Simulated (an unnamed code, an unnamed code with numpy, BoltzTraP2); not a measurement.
# KLuTe2 (invented, CuAu-ordered zincblende type): band edges, effective masses and transport, part 2 of 3

Aim: where do the bands of KLuTe2 (invented, CuAu-ordered zincblende type) have their extrema, how heavy are electrons and holes, and what Seebeck coefficient follows?

unnamed code; DFT PBE, scalar-relativistic, plane waves, PAW.

So far, gap on the ground-state mesh (eV): step 2 (a first look on a coarse mesh) 1.44; step 3 (relaxing cell and atoms) 2.31; step 4 (relaxing cell and atoms, k-mesh 6×6×4, smearing width 0.02 eV) 2.30. The relaxed cell has a = 4.775, c = 8.314 Å (conventional setting).

### Step 5. Tight relaxation

The runs that follow take small differences, which need a base closer to rest than an ordinary relaxation gives.

input.yaml reads:

```yaml
crystal:
  lattice:
    - [4.7745672131, 0.0, 0.0]
    - [0.0, 4.7745672131, 0.0]
    - [0.0, 0.0, 8.3138778861]
  atoms:
    - { symbol: K, position: [0.0, 0.0, 0.0] }
    - { symbol: Lu, position: [0.5, 0.5, 0.5] }
    - { symbol: Te, position: [0.0, 0.5, 0.2998199228] }
    - { symbol: Te, position: [0.5, 0.0, 0.7001800772] }
kpoints:
  mp_grid: { grid: [6, 6, 4] }
hamiltonian:
  xc: pbe
scf:
  occupations: { method: fixed }
output:
  forces: true
  stress: true
  eigenvalues: true
relax:
  adjacent_minimum: "off"
  f_tol: 0.001
  max_steps: 60
  cell: { stress_tol: 0.01 }
```

Started as:

```bash
$ dft run input.yaml --threads 2 --pin off --max-ram 5120MiB --backend cpu --events-out ev --progress --plain --runs-dir out
```

Numbers of over 12 decimals in the logs are rounded to 6 here.

The program printed:

```text
[...]
Crystal: 4 atoms, lattice volume = 189.527 Å³
Basis set: ecut = 420 eV, 3643 PW (Γ), exchange–correlation on 64×64×120 points (8 copies of the dense FFT grid, shifted against one another)
Bands: 40, of which v1, the nominal top of the filled ones, is band 33 counted from 1 (32 counted from 0)
Symmetry: 8 space group operations
[...]
--- Relaxed structure (3 steps of the walk, 3 accepted, 1 SCFs on fresh bases) ---
[...]
cell:  # Å, volume = 189.4547 Å³
    - [4.773394, 0.0, 0]
    - [0.0, 4.773394, 0.0]
    - [0, 0.0, 8.314780]
  atoms:
    - { symbol: K, position: [0, 0.0, 0] }
    - { symbol: Lu, position: [0.500000, 0.500000, 0.5] }
    - { symbol: Te, position: [0, 0.500000, 0.299805] }
    - { symbol: Te, position: [0.500000, 0.0, 0.700195] }
[key lines of the parts left out:]
SCF converged after 6 iterations
Free energy (F): -30234.481659 eV
Fermi energy:    3.874538 eV
P = ⅓ Tr σ = 0.0007 GPa (0.007 kbar)
```

Wall time 22 s (2 threads of Intel Xeon 6975P-C (Granite Rapids), shared host); peak memory 0.6 GiB; 43 s of CPU time.

Little changed from the start: no atom moved by 0.005 Å and no cell edge by 0.1 %.

This step gave:

- pressure: 7.02e-4 GPa
- volume per atom: 47.36 Å³
- gap on the ground-state mesh: 2.305 eV
- direct gap on the ground-state mesh: 2.305 eV

### Step 6. Band mesh and path

Transport needs the bands over the whole zone. They are solved at fixed density on 12×12×8 points, with empty bands.

input.yaml reads:

```yaml
crystal:
  lattice:
    - [4.7733939118, 0.0, 0.0]
    - [0.0, 4.7733939118, 0.0]
    - [0.0, 0.0, 8.3147803836]
  atoms:
    - { symbol: K, position: [0.0, 0.0, 0.0] }
    - { symbol: Lu, position: [0.5, 0.5, 0.5] }
    - { symbol: Te, position: [0.0, 0.5, 0.2998050273] }
    - { symbol: Te, position: [0.5, 0.0, 0.7001949727] }
kpoints:
  mp_grid: { grid: [6, 6, 4] }
  band_path:
    path:
      - [[0.0, 0.0, 0.0], [0.0, 0.5, 0.0], [0.5, 0.5, 0.0], [0.0, 0.0, 0.0], [0.0, 0.0, 0.5], [0.0, 0.5, 0.5], [0.5, 0.5, 0.5], [0.0, 0.0, 0.5]]
      - [[0.0, 0.5, 0.0], [0.0, 0.5, 0.5]]
      - [[0.5, 0.5, 0.0], [0.5, 0.5, 0.5]]
    npoints: 8
hamiltonian:
  xc: pbe
scf:
  occupations: { method: gaussian, width: 0.01 }
  n_extra_bands: 10
output:
  eigenvalues: true
  boltztrap: { nscf_kmesh: [12, 12, 8] }
checkpoint:
  read: start.run
  write: ck
  compress: false
  write_wavefunctions: false
  write_every: 100000
```

The program printed:

```text
Warning: checkpoint.read: basis.xc_grid differs: saved 2, current 1 (points along each axis for each point of the dense box; where the key is left out runs that use forces, runs that use the stress, dielectric runs by a finite field, finite-displacement phonons, runs of phonons.displacement_patterns under a GGA or a meta-GGA, phonons by method: dfpt, dielectric runs by the response, runs on support functions, runs on [...]
[...]
Crystal: 4 atoms, lattice volume = 189.455 Å³
Basis set: ecut = 420 eV, 3643 PW (Γ)
Bands: 43, of which v1, the nominal top of the filled ones, is band 33 counted from 1 (32 counted from 0)
Symmetry: 8 space group operations
[...]
k-points: 30 of 144 (time reversal used)
[...]
SCF iter   2: F=-30234.481696 eV  HF=-30234.481696 eV  |F-HF|=7.12e-9  |Δ(HF+E_count)|=   3.38e-8  Δρ=1.15e-6  dr2=1.95e-9  ethr=4.57e-12  ⟨swp⟩=9.6  Hψ=7574  notcnv=0
SCF 1 converged in 2 iterations: F = -30234.481696 eV  dr2 = 1.95e-9
[...]
NSCF: frozen V_eff on 75 k-points
[...]
SCF converged after 2 iterations
Free energy (F): -30234.481696 eV
[...]
Internal energy: -30234.481696 eV  (E = F + TS)
E sigma→0 (E₀):  -30234.481696 eV
Fermi energy:    5.027113 eV
[...]
--- Band table (eV; the first three rows and the last of 30) ---
  k-point 0: bands = [... 29 lower, 2.8104, 2.8600, 3.8745, 3.8745, 6.1796, 6.7779, 6.9888, 7.3712, ... 6 higher]
  k-point 1: bands = [... 29 lower, 2.8118, 2.8118, 3.8701, 3.8701, 6.2661, 6.8801, 7.2567, 7.3723, ... 6 higher]
  k-point 2: bands = [... 29 lower, 2.8133, 2.8133, 3.8657, 3.8657, 6.3321, 6.9799, 7.3734, 7.8501, ... 6 higher]
  k-point 29: bands = [... 29 lower, 2.5644, 3.1982, 3.1982, 3.3353, 6.2778, 6.2778, 7.1873, 7.3867, ... 6 higher]
```

It took 27 s on 2 threads; peak memory 0.86 GiB; 53 s of CPU time.

The electronic bands at the labelled points (eV, zero at the Fermi level of the run; v1 is the highest filled band, c1 the lowest empty one):

| point | v4 | v3 | v2 | v1 | c1 | c2 | c3 | c4 |
| --- | --- | --- | --- | --- | --- | --- | --- | --- |
| Γ | -2.22 | -2.17 | -1.15 | -1.15 | 1.15 | 1.75 | 1.96 | 2.34 |
| halfway | -2.16 | -2.16 | -1.74 | -1.16 | 1.82 | 2.04 | 2.26 | 2.37 |
| X | -2.36 | -2.10 | -1.92 | -1.17 | 2.08 | 2.27 | 2.53 | 2.65 |
| halfway | -2.33 | -2.12 | -1.89 | -1.40 | 1.60 | 1.68 | 2.13 | 2.67 |
| M | -2.36 | -1.83 | -1.83 | -1.43 | 1.22 | 1.22 | 1.93 | 2.43 |
| halfway | -2.36 | -2.07 | -1.98 | -1.36 | 1.67 | 1.83 | 2.33 | 2.92 |
| Γ | -2.22 | -2.17 | -1.15 | -1.15 | 1.15 | 1.75 | 1.96 | 2.34 |
| halfway | -2.21 | -2.21 | -1.16 | -1.16 | 1.24 | 1.85 | 2.23 | 2.35 |
| Z | -2.21 | -2.21 | -1.16 | -1.16 | 1.30 | 1.95 | 2.35 | 2.82 |
| halfway | -2.33 | -2.16 | -1.62 | -1.17 | 1.78 | 2.26 | 2.39 | 2.59 |
| R | -2.29 | -2.11 | -1.66 | -1.17 | 2.05 | 2.32 | 2.53 | 2.59 |
| halfway | -2.39 | -2.08 | -1.82 | -1.49 | 1.65 | 1.73 | 2.13 | 2.89 |
| A | -2.46 | -1.83 | -1.83 | -1.69 | 1.25 | 1.25 | 2.16 | 2.36 |
| halfway | -2.37 | -2.14 | -1.86 | -1.41 | 1.74 | 1.94 | 2.38 | 2.97 |
| Z | -2.21 | -2.21 | -1.16 | -1.16 | 1.30 | 1.95 | 2.35 | 2.82 |
| jump to X | -2.36 | -2.10 | -1.92 | -1.17 | 2.08 | 2.27 | 2.53 | 2.65 |
| halfway | -2.32 | -2.11 | -1.78 | -1.17 | 2.06 | 2.29 | 2.56 | 2.60 |
| R | -2.29 | -2.11 | -1.66 | -1.17 | 2.05 | 2.32 | 2.53 | 2.59 |
| jump to M | -2.36 | -1.83 | -1.83 | -1.43 | 1.22 | 1.22 | 1.93 | 2.43 |
| halfway | -2.41 | -1.83 | -1.83 | -1.55 | 1.23 | 1.23 | 2.02 | 2.53 |
| A | -2.46 | -1.83 | -1.83 | -1.69 | 1.25 | 1.25 | 2.16 | 2.36 |

The path shows a direct gap of 2.31 eV (valence top at Γ, conduction bottom at Γ).

### Step 7. Effective masses

Central differences along 13 directions give the curvature at each extremum. Two step lengths are used, which the caption names.

input.yaml, the sections that differ from step 6:

```yaml
kpoints:
  mp_grid: { grid: [6, 6, 4] }
output:
  eigenvalues: true
  eigenstates:
    kpoints:
      - [0.0, 0.0, 0.0]
      - [0.006077674, 0.0, 0.0]
      - [0.0, 0.006077674, 0.0]
      - [0.0, 0.0, 0.010586707]
      - [0.004297564, 0.004297564, 0.0]
      - [0.004297564, -0.004297564, 0.0]
      - [0.004297564, 0.0, 0.007485932]
      - [0.004297564, 0.0, -0.007485932]
      [... 151 more points cut here ...]
# crystal, hamiltonian, scf, checkpoint: as in step 6
```

The program printed:

```text
[...]
Crystal: 4 atoms, lattice volume = 189.455 Å³
Basis set: ecut = 420 eV, 3643 PW (Γ)
Bands: 43, of which v1, the nominal top of the filled ones, is band 33 counted from 1 (32 counted from 0)
Symmetry: 8 space group operations
[...]
k-points: 30 of 144 (time reversal used)
[...]
SCF iter   2: F=-30234.481696 eV  HF=-30234.481696 eV  |F-HF|=7.12e-9  |Δ(HF+E_count)|=   3.38e-8  Δρ=1.15e-6  dr2=1.95e-9  ethr=4.57e-12  ⟨swp⟩=9.6  Hψ=7574  notcnv=0
SCF 1 converged in 2 iterations: F = -30234.481696 eV  dr2 = 1.95e-9
[...]
SCF converged after 2 iterations
Free energy (F): -30234.481696 eV
[...]
Internal energy: -30234.481696 eV  (E = F + TS)
E sigma→0 (E₀):  -30234.481696 eV
Fermi energy:    5.027113 eV
[...]
--- Band table (eV; the first three rows and the last of 30) ---
  k-point 0: bands = [... 29 lower, 2.8104, 2.8600, 3.8745, 3.8745, 6.1796, 6.7779, 6.9888, 7.3712, ... 6 higher]
  k-point 1: bands = [... 29 lower, 2.8118, 2.8118, 3.8701, 3.8701, 6.2661, 6.8801, 7.2567, 7.3723, ... 6 higher]
  k-point 2: bands = [... 29 lower, 2.8133, 2.8133, 3.8657, 3.8657, 6.3321, 6.9799, 7.3734, 7.8501, ... 6 higher]
  k-point 29: bands = [... 29 lower, 2.5644, 3.1982, 3.1982, 3.3353, 6.2778, 6.2778, 7.1873, 7.3867, ... 6 higher]
```

It took 25 s on 2 threads; peak memory 0.91 GiB.

Numbers from this step:

| Item | Value |
| --- | --- |
| gap | 2.305 eV |
| least direct gap at the extrema | 2.305 eV |

Principal masses from central differences at 0.008 and 0.03 1/Å; none where several bands meet, where no mass tensor could be fitted or where the gap at the point is too small for a parabola. Band extrema:

| band | point | k1 | k2 | k3 | valleys in the zone | degeneracy | E - E_VBM (eV) | direct gap there (eV) | m1 (m_e) | m2 (m_e) | m3 (m_e) | DOS mass of one valley (m_e) | conductivity mass (m_e) | non-parabolicity (1/eV) |
| --- | --- | --- | --- | --- | --- | --- | --- | --- | --- | --- | --- | --- | --- | --- |
| conduction | Γ | 0 | 0 | 0 | 1 | 1 | 2.305 | 2.305 | 0.346 | 0.346 | 1.09 | 0.508 | 0.448 | - |
| conduction | M | -0.5 | -0.5 | 0 | 1 | 2 | 2.368 | 2.643 | - | - | - | - | - | - |
| valence | Γ | 0 | 0 | 0 | 1 | 2 | 0 | 2.305 | - | - | - | - | - | - |

Cartesian directions of the cell. Directional masses, by row:

| band | point | branch from the edge | offset from the edge (eV) | m along 100 (m_e) | m along 010 (m_e) | m along 001 (m_e) | m along 110 (m_e) | m along 101 (m_e) | m along 011 (m_e) | m along 111 (m_e) |
| --- | --- | --- | --- | --- | --- | --- | --- | --- | --- | --- |
| conduction | Γ | 1 | 0 | 0.346 | 0.346 | 1.1 | 0.346 | 0.525 | 0.525 | 0.448 |
| conduction | M | 1 | 0 | 1.38 | 1.38 | 6.34 | 1.43 | 2.27 | 2.27 | 1.92 |
| conduction | M | 2 | 0 | 0.847 | 0.847 | 6.34 | 0.838 | 1.49 | 1.49 | 1.18 |
| valence | Γ | 1 | 0 | - | - | 25 | 2.33 | 36.7 | 36.7 | 3.34 |
| valence | Γ | 2 | 0 | 0.423 | 0.423 | 25 | 0.513 | 0.835 | 0.835 | 0.765 |

Band alignment, in eV, zero at the valence-band maximum:

|  | energy (eV) |
| --- | --- |
| conduction Γ | 2.31 |
| conduction M | 2.37 |
| conduction M | 2.37 |
| valence Γ | 0.00 |
| valence Γ | 0.00 |

The refined gap is 2.305 eV, within a few meV of the value on the ground-state mesh. Spin–orbit coupling is left out, and with these heavy atoms it can move the edges and change the masses.

### Step 8. Boltzmann transport at constant relaxation time

Boltzmann transport with one relaxation time: doping only moves the chemical potential, and τ drops out of the Seebeck and Hall coefficients.

This step: DFT PBE, scalar-relativistic, plane waves, PAW (unnamed code with numpy post-processing).

This step gave:

| Property | Result |
| --- | --- |
| hole density-of-states mass at 300 K | 14.7 m_e, all valleys |
| electron density-of-states mass at 300 K | 0.978 m_e, all valleys; rough where light |
| gap used | 2.305 eV |

Rigid bands, constant relaxation time; rows that the mesh does not resolve are left out; y agrees with x. Transport, by row, the first 40 of 48 rows:

| T (K) | doping (cm^-3, + holes) | mu - E_VBM (eV) | S x (uV/K) | S z (uV/K) | sigma/tau x (1/(Ω m s)) | sigma/tau z (1/(Ω m s)) | kappa_e/tau x (W/(m K s)) | kappa_e/tau z (W/(m K s)) | S² sigma/tau x (W/(m K² s)) | S² sigma/tau z (W/(m K² s)) | R_H, B along z (cm³/C) | Lorenz number (1e-8 V²/K²) | conductivity mass (m_e) | minority/majority carriers | mean S with tau ~ 1/DOS (uV/K) |
| --- | --- | --- | --- | --- | --- | --- | --- | --- | --- | --- | --- | --- | --- | --- | --- |
| 300 | -1.00e21 | 2.464 | -78.4 | -17 | 3.36e19 | 1.64e18 | 2.07e14 | 9.49e12 | 2.06e11 | 4.75e8 | -0.0073 | 2.05 | 1.23 | 5.70e-42 | -60.9 |
| 300 | -3.00e20 | 2.393 | -153.1 | -80.3 | 1.09e19 | 1.04e18 | 6.55e13 | 4.83e12 | 2.56e11 | 6.72e9 | -0.0258 | 1.98 | 1.11 | 3.00e-40 | -45 |
| 300 | -1.00e20 | 2.352 | -217.9 | -139.8 | 4.02e18 | 5.32e17 | 2.71e13 | 2.47e12 | 1.91e11 | 1.04e10 | -0.0792 | 2.2 | 0.985 | 4.40e-39 | -51.6 |
| 300 | -3.00e19 | 2.315 | -292.4 | -213.1 | 1.33e18 | 2.14e17 | 1.00e13 | 1.01e12 | 1.14e11 | 9.72e9 | -0.263 | 2.45 | 0.883 | 6.20e-38 | -121.5 |
| 300 | -1.00e19 | 2.284 | -372 | -293.5 | 4.64e17 | 8.10e16 | 3.68e12 | 3.85e11 | 6.43e10 | 6.98e9 | -0.784 | 2.56 | 0.837 | 6.10e-37 | -204.7 |
| 300 | -3.00e18 | 2.252 | -469 | -391.1 | 1.42e17 | 2.56e16 | 1.15e12 | 1.21e11 | 3.13e10 | 3.92e9 | -2.6 | 2.6 | 0.818 | 7.10e-36 | -303.9 |
| 300 | -1.00e18 | 2.223 | -561.5 | -483.9 | 4.77e16 | 8.69e15 | 3.87e11 | 4.11e10 | 1.50e10 | 2.03e9 | -7.8 | 2.61 | 0.812 | 6.50e-35 | -397.2 |
| 300 | -1.00e17 | 2.163 | -759 | -681.4 | 4.78e15 | 8.76e14 | 3.89e10 | 4.14e9 | 2.76e9 | 4.07e8 | -78 | 2.62 | 0.809 | 6.50e-33 | -595 |
| 300 | 1.00e17 | 0.2472 | 973.5 | 966.8 | 1.48e15 | 1.24e13 | 4.30e9 | 69900000 | 1.40e9 | 11500000 | 20.3 | 0.972 | 2.84 | 6.50e-33 | 1004 |
| 300 | 1.00e18 | 0.1876 | 775.1 | 768.4 | 1.48e16 | 1.23e14 | 4.30e10 | 6.99e8 | 8.89e9 | 72900000 | 2.03 | 0.972 | 2.84 | 6.50e-35 | 806 |
| 300 | 3.00e18 | 0.1592 | 680.4 | 673.7 | 4.44e16 | 3.70e14 | 1.29e11 | 2.10e9 | 2.06e10 | 1.68e8 | 0.677 | 0.972 | 2.84 | 7.20e-36 | 711.3 |
| 300 | 1.00e19 | 0.128 | 576.6 | 570.1 | 1.48e17 | 1.23e15 | 4.30e11 | 7.00e9 | 4.92e10 | 4.01e8 | 0.203 | 0.973 | 2.84 | 6.50e-37 | 607.5 |
| 300 | 3.00e19 | 0.0994 | 481.8 | 475.6 | 4.44e17 | 3.69e15 | 1.29e12 | 2.10e10 | 1.03e11 | 8.34e8 | 0.0678 | 0.975 | 2.85 | 7.20e-38 | 512.7 |
| 300 | 1.00e20 | 0.0677 | 377.5 | 372.7 | 1.48e18 | 1.22e16 | 4.34e12 | 7.06e10 | 2.10e11 | 1.69e9 | 0.0204 | 0.984 | 2.85 | 6.30e-39 | 408.5 |
| 300 | 3.00e20 | 0.0374 | 281.2 | 280.6 | 4.41e18 | 3.55e16 | 1.33e13 | 2.16e11 | 3.49e11 | 2.79e9 | 0.00692 | 1.01 | 2.86 | 6.50e-40 | 312.3 |
| 300 | 1.00e21 | -0.0011 | 171.9 | 187.2 | 1.44e19 | 1.10e17 | 4.78e13 | 7.70e11 | 4.25e11 | 3.84e9 | 0.00222 | 1.11 | 2.93 | 4.40e-41 | 202.8 |
| 600 | -1.00e21 | 2.451 | -128.9 | -54 | 3.25e19 | 1.36e18 | 3.42e14 | 1.24e13 | 5.40e11 | 3.97e9 | -0.00718 | 1.75 | 1.28 | 6.40e-21 | -93 |
| 600 | -3.00e20 | 2.355 | -221.2 | -137.8 | 1.03e19 | 6.86e17 | 1.04e14 | 4.70e12 | 5.04e11 | 1.30e10 | -0.0249 | 1.66 | 1.19 | 1.40e-19 | -126.1 |
| 600 | -1.00e20 | 2.288 | -308.6 | -221.5 | 3.55e18 | 2.85e17 | 3.63e13 | 1.82e12 | 3.38e11 | 1.40e10 | -0.0762 | 1.68 | 1.15 | 1.50e-18 | -183.1 |
| 600 | -3.00e19 | 2.223 | -408.3 | -319.4 | 1.08e18 | 9.45e16 | 1.12e13 | 5.89e11 | 1.80e11 | 9.64e9 | -0.256 | 1.7 | 1.12 | 1.80e-17 | -271.7 |
| 600 | -1.00e19 | 2.165 | -501.6 | -412.1 | 3.63e17 | 3.25e16 | 3.79e12 | 2.02e11 | 9.13e10 | 5.53e9 | -0.769 | 1.71 | 1.11 | 1.60e-16 | -361.8 |
| 600 | -3.00e18 | 2.102 | -604.8 | -515.1 | 1.09e17 | 9.87e15 | 1.14e12 | 6.10e10 | 3.99e10 | 2.62e9 | -2.57 | 1.71 | 1.11 | 1.80e-15 | -464 |
| 600 | -1.00e18 | 2.045 | -699.3 | -609.6 | 3.64e16 | 3.30e15 | 3.81e11 | 2.04e10 | 1.78e10 | 1.23e9 | -7.7 | 1.72 | 1.11 | 1.60e-14 | -558.2 |
| 600 | -1.00e17 | 1.926 | -897.6 | -807.9 | 3.64e15 | 3.31e14 | 3.82e10 | 2.04e9 | 2.93e9 | 2.16e8 | -77 | 1.72 | 1.11 | 1.60e-12 | -756.4 |
| 600 | 1.00e17 | 0.5232 | 997.8 | 1100 | 1.28e15 | 1.53e13 | 6.21e9 | 2.72e8 | 1.28e9 | 18600000 | 31.8 | 0.821 | 3.28 | 1.60e-12 | 1024 |
| 600 | 1.00e18 | 0.4041 | 799.4 | 901.9 | 1.28e16 | 1.53e14 | 6.21e10 | 2.72e9 | 8.19e9 | 1.25e8 | 3.18 | 0.821 | 3.28 | 1.60e-14 | 825.1 |
| 600 | 3.00e18 | 0.3473 | 704.7 | 807.3 | 3.84e16 | 4.60e14 | 1.86e11 | 8.16e9 | 1.91e10 | 3.00e8 | 1.06 | 0.821 | 3.28 | 1.80e-15 | 730.4 |
| 600 | 1.00e19 | 0.2849 | 600.9 | 703.6 | 1.28e17 | 1.53e15 | 6.22e11 | 2.72e10 | 4.62e10 | 7.59e8 | 0.318 | 0.822 | 3.28 | 1.60e-16 | 626.6 |
| 600 | 3.00e19 | 0.2279 | 506.1 | 609.1 | 3.84e17 | 4.60e15 | 1.87e12 | 8.17e10 | 9.84e10 | 1.71e9 | 0.106 | 0.824 | 3.28 | 1.80e-17 | 531.8 |
| 600 | 1.00e20 | 0.1648 | 401.9 | 506 | 1.28e18 | 1.54e16 | 6.25e12 | 2.73e11 | 2.06e11 | 3.94e9 | 0.0321 | 0.829 | 3.29 | 1.60e-18 | 427.6 |
| 600 | 3.00e20 | 0.1055 | 306 | 413.1 | 3.80e18 | 4.67e16 | 1.90e13 | 8.28e11 | 3.56e11 | 7.97e9 | 0.011 | 0.846 | 3.32 | 1.70e-19 | 331.5 |
| 600 | 1.00e21 | 0.0341 | 197.8 | 315.2 | 1.23e19 | 1.63e17 | 6.63e13 | 2.86e12 | 4.82e11 | 1.62e10 | 0.00358 | 0.911 | 3.41 | 1.30e-20 | 222.8 |
| 900 | -1.00e21 | 2.426 | -160.7 | -92.5 | 3.08e19 | 1.13e18 | 4.19e14 | 1.70e13 | 7.96e11 | 9.65e9 | -0.00706 | 1.51 | 1.35 | 8.70e-14 | -119.7 |
| 900 | -3.00e20 | 2.302 | -259.5 | -181.6 | 9.68e18 | 4.87e17 | 1.26e14 | 5.32e12 | 6.52e11 | 1.61e10 | -0.0243 | 1.45 | 1.28 | 1.40e-12 | -185.8 |
| 900 | -1.00e20 | 2.208 | -351.9 | -271.2 | 3.28e18 | 1.85e17 | 4.26e13 | 1.84e12 | 4.06e11 | 1.36e10 | -0.0737 | 1.43 | 1.25 | 1.40e-11 | -262.5 |
| 900 | -3.00e19 | 2.112 | -454.6 | -372.8 | 9.91e17 | 5.86e16 | 1.29e13 | 5.62e11 | 2.05e11 | 8.14e9 | -0.247 | 1.43 | 1.24 | 1.70e-10 | -359 |
| 900 | -1.00e19 | 2.026 | -549 | -466.8 | 3.31e17 | 1.98e16 | 4.30e12 | 1.88e11 | 9.97e10 | 4.32e9 | -0.741 | 1.43 | 1.24 | 1.50e-9 | -451.5 |
| 900 | -3.00e18 | 1.932 | -652.6 | -570.4 | 9.94e16 | 5.98e15 | 1.29e12 | 5.66e10 | 4.23e10 | 1.95e9 | -2.47 | 1.43 | 1.24 | 1.70e-8 | -554.5 |
| 900 | -1.00e18 | 1.847 | -747.2 | -665 | 3.31e16 | 2.00e15 | 4.30e11 | 1.89e10 | 1.85e10 | 8.83e8 | -7.42 | 1.43 | 1.24 | 1.50e-7 | -648.9 |
| 900 | -1.00e17 | 1.669 | -945.6 | -863.3 | 3.31e15 | 2.00e14 | 4.32e10 | 1.89e9 | 2.96e9 | 1.49e8 | -74.2 | 1.44 | 1.24 | 1.50e-5 | -847.3 |

Mean of the diagonal. Seebeck coefficient against p-type doping:

| p-type doping (cm^-3) | 300 K (μV/K) | 600 K (μV/K) | 900 K (μV/K) |
| --- | --- | --- | --- |
| 1.0e17 | 971 | 1032 | 1056 |
| 1.0e18 | 773 | 834 | 857 |
| 3.0e18 | 678 | 739 | 763 |
| 1.0e19 | 574 | 635 | 659 |
| 3.0e19 | 480 | 540 | 564 |
| 1.0e20 | 376 | 437 | 460 |
| 3.0e20 | 281 | 342 | 365 |
| 1.0e21 | 177 | 237 | 258 |

The density of states has structure finer than the step of the table below, so its rows give means over 0.2 eV, whole bins alone (the curve runs from -1.5 to 3.8 eV). Peaks (eV: height): -1.38: 16.5, -1.18: 18.4, -1.02: 20.7, -0.74: 14.5, -0.02: 14.6, 3.50: 17.8.

Table of density of states by energy, zero at the valence-band maximum; means over each step:

| energy (eV) | density of states (states/eV/cell) |
| --- | --- |
| -1.4 | 8.78 |
| -1.2 | 10.3 |
| -1.0 | 9.45 |
| -0.8 | 5.39 |
| -0.6 | 4.19 |
| -0.4 | 2.48 |
| -0.2 | 5.13 |
| 0.0 | 4.26 |
| 0.2 | 0 |
| 0.4 | 0 |
| 0.6 | 0 |
| 0.8 | 0 |
| 1.0 | 0 |
| 1.2 | 0 |
| 1.4 | 0 |
| 1.6 | 0 |
| 1.8 | 0 |
| 2.0 | 0 |
| 2.2 | 3.5e-4 |
| 2.4 | 1.34 |
| 2.6 | 2.66 |
| 2.8 | 3.60 |
| 3.0 | 5.75 |
| 3.2 | 6.47 |
| 3.4 | 6.59 |
| 3.6 | 5.64 |

Settings: bands on 12×12×8 points, 918 star functions (5 a point), sums on 77×77×42; no shift of the gap.

The thermal density-of-states mass of electrons, 0.98 mₑ, differs from 0.51 mₑ from the curvature and the valley count: further valleys within a few kT add their states.

(Continued in part 3 of 3.)

[Launcher and loader lines and one remark on files are left out of these logs.]

[Logs are printed without paths, hosts, clocks, repeated set-up lines and the standing remarks that a program may print on its own settings, such as how far it seeks lower states.]

[Hosts, paths, dates, database ids (printed as entryN), source tags and the programs' standing remarks are cut or masked in the printed files.]
